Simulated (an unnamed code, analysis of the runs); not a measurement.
# From contact to tunnelling in a linear Ge chain

Aim: how does the conductance of a linear Ge chain fall as one bond is opened?

Calculated with the unnamed code; DFT PBE, plane waves, PAW; relaxation of a chain's period, in the first sound run; inputs show where later runs differ.

## Step 1: Set-up

The cell holds 1 atom: 1 Ge. Cell: a = 7.500 Å, b = 7.500 Å, c = 2.232 Å, α = 90.0°, β = 90.0°, γ = 90.0°. Vacuum lies along a and b. The structure's axis is c.

## Step 2: Relaxing the period

Band widths follow the bond lengths, so the chain is relaxed first. The atoms and the third cell vector are free; the box across stays fixed as vacuum. Moments are seeded so that a magnetic state can form if it lies lower. A Fermi-Dirac smearing is set since the result may be a metal. The pressure printed is a third of the stress's trace over the whole box, vacuum included; only the stress along the axis is relaxed.

File input.yaml:

```yaml
crystal:
  lattice:
    - [7.5, 0.0, 0.0]
    - [0.0, 7.5, 0.0]
    - [0.0, 0.0, 2.232]
  atoms:
    - { symbol: Ge, position: [0.5, 0.5, 0.0], spin: 0.3 }
magnetization:
  spin_polarized: true
kpoints:
  mp_grid: { grid: [1, 1, 36] }
scf:
  occupations: { method: fermi_dirac, width: 0.05 }
hamiltonian:
  xc: pbe
relax:
  cell: { fix: [a, b, alpha, beta, gamma] }
  max_steps: 60
```

Launch:

```bash
dft run input.yaml --threads 4 --pin off --max-ram 8192MiB --backend cpu --events-out ev --progress --plain --runs-dir out
```

Planned after this: bands of the perfect wire; the open system, stretch of the bond -0.2 Å; the open system, stretch of the bond 0.3 Å; landauer integrals; transmission between the leads, stretch of the bond 0.7 Å; the open system, stretch of the bond 1.2 Å; transmission, stretch of the bond 1.8 Å; conductance and thermopower from T(E); transmission between the leads, stretch of the bond 2.5 Å; transmission between the leads, stretch of the bond 3.3 Å; transmission, stretch of the bond 4.2 Å; side by side; the trend; A repeat with changed settings. Settings of the main run: stretch of the bond -0.2 Å, cutoff 420 eV, 1×1×4 k-mesh, Fermi-Dirac occupations, smearing width 0.05 eV.

Before running: what should come out for the conductance, bond stretched by -0.2 Å; and conductance, bond stretched by 4.2 Å?

The conductance falls from 2.93 G₀ to 0.00126 G₀ as the bond goes from -0.2 to 4.2 Å of stretch. If the last points tunnel through a flat barrier, the slope of 2.26 per Å, fitted over the 4 widest gaps, answers to an apparent barrier of 4.9 eV; this is no work function, since the chain's confinement and orbital character enter. The other bonds were kept at the relaxed length, so the jump to contact of a real chain is absent.

```
conductance, bond stretched by -0.2 Å      : 2.93 G₀
conductance, bond stretched by 0.3 Å       : 2.82 G₀
conductance, bond stretched by 0.7 Å       : 2.07 G₀
conductance, bond stretched by 1.2 Å       : 0.983 G₀
conductance, bond stretched by 1.8 Å       : 0.286 G₀
conductance, bond stretched by 2.5 Å       : 0.0590 G₀
conductance, bond stretched by 3.3 Å       : 0.00958 G₀
conductance, bond stretched by 4.2 Å       : 0.00126 G₀
mean slope of −ln G over the 4 widest gaps : 2.26 per Å, one decade in 1.02 Å
```

Transport is coherent and elastic here: the atoms are frozen, so scattering by vibrations plays no part. In 7 runs the program finds the step of the lead's Hamiltonian too large, so longer leads may change the transmission. One term of the program's error estimate for a conductance, of a junction or of the perfect wire, reaches 21 % in this session. The lead's cell of one atom keeps the chain straight and evenly spaced; a zigzag or dimerised form may lie lower.

Wall times in the study that this comes from, which may hold more runs than are used here (unnamed code, Ge), all on 4 threads of Intel Xeon Platinum 8488C (Sapphire Rapids), shared host:

| run | level | atoms | k-mesh | cutoff | runs | wall time |
| --- | --- | --- | --- | --- | --- | --- |
| cell relaxation | PBE, spin-polarised | 1 | 1×1×36 | 420 eV | 1 | 6.4 s |
| SCF and transmission | PBE | 1 | 1×1×34 | 420 eV | 1 | 4.4 s |
| SCF, transmission and DOS | PBE | 13 | 1×1×4 | 420 eV | 8 | 23 to 25 s each |
| SCF, transmission and DOS (ended with an error) | PBE | 13 | 1×1×4 | – | 1 | 1.4 s |

[Logs are printed without paths, hosts, clocks, repeated set-up lines and the standing remarks that a program may print on its own settings, such as how far it seeks lower states.]

[Hosts, paths, dates, database ids (printed as entryN), source tags and the programs' standing remarks are cut or masked in the printed files.]
